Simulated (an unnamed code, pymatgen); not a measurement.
# Indexing a powder pattern

A single-phase powder gives the lines below with Cr Kα (mean) X-rays, λ = 2.291 Å. Its formula is MgPbO2.

Calculated pattern (pymatgen): kinematic powder X-ray diffraction, neutral independent atoms without anomalous dispersion, Lorentz-polarisation factor of an unpolarised beam without monochromator, isotropic B of 0.97 Å² (Pb), 1.55 Å² (Mg) and 2.01 Å² (O). In this Laue class inequivalent planes fall at the same angle; a line is named by one strong member, which may differ between radiations. Listed are all lines between 5° and 80°.

| 2θ (°) | d (Å) | I |
| --- | --- | --- |
| 23.281 | 5.6773 | 100.0 |
| 47.599 | 2.8386 | 26.1 |
| 48.306 | 2.7995 | 60.2 |
| 50.357 | 2.6925 | 62.8 |
| 58.032 | 2.3616 | 70.8 |
| 63.383 | 2.1805 | 31.9 |
| 74.502 | 1.8924 | 7.3 |
| 76.650 | 1.8472 | 12.8 |

Q: What are the crystal system, the lattice parameters and the possible space groups?

The lines index on hexagonal axes, where 1/d² = 4(h² + hk + k²)/(3a²) + l²/c². Least squares over the listed lines gives 4/(3a²) = 0.124147 and 1/c² = 0.003447 Å⁻².

| 2θ (°) | 1/d² obs | hkl | 1/d² calc |
| --- | --- | --- | --- |
| 23.281 | 0.03103 | 003 | 0.03103 |
| 47.599 | 0.12410 | 006 | 0.12410 |
| 48.306 | 0.12759 | 101 | 0.12759 |
| 50.357 | 0.13794 | 012 | 0.13794 |
| 58.032 | 0.17930 | 104 | 0.17930 |
| 63.383 | 0.21033 | 015 | 0.21033 |
| 74.502 | 0.27923 | 009 | 0.27923 |
| 76.650 | 0.29306 | 107 | 0.29306 |

Cell: a = 3.2772 Å, c = 17.0318 Å; volume 158.4 Å³.

All indices obey -h+k+l=3n, so the lattice is rhombohedrally centred (R). The space group sets no further condition on zones or rows. Absences alone leave R3, R-3, R32, R3m and R-3m; intensities must choose among them.

In the model, 3 formula units of MgPbO2 fill the cell, 13.2 Å³ a site, density 8.29 g/cm³.

The pattern was computed from this structure, MgPbO2, R-3m (no. 166):

| site | atom | x | y | z |
| --- | --- | --- | --- | --- |
| 3b | Pb | 2/3 | 1/3 | 5/6 |
| 3a | Mg | 0 | 0 | 0 |
| 6c | O | 0 | 0 | 0.7318 |

A made-up structure: cell and coordinates come from a PBEsol relaxation of a made-up starting structure.

Wall times of the underlying runs (MgPbO2), all on 4 threads of Arm Neoverse V2, shared host:

| program | run | level | atoms | k-mesh | cutoff | wall time |
| --- | --- | --- | --- | --- | --- | --- |
| pymatgen | X-ray powder pattern | – | – | – | – | 1.1 s |
| unnamed code | cell relaxation | PBEsol | 4 | 9×9×9 | 420 eV | 8.9 s |

[A formula made up here can match a known compound.]
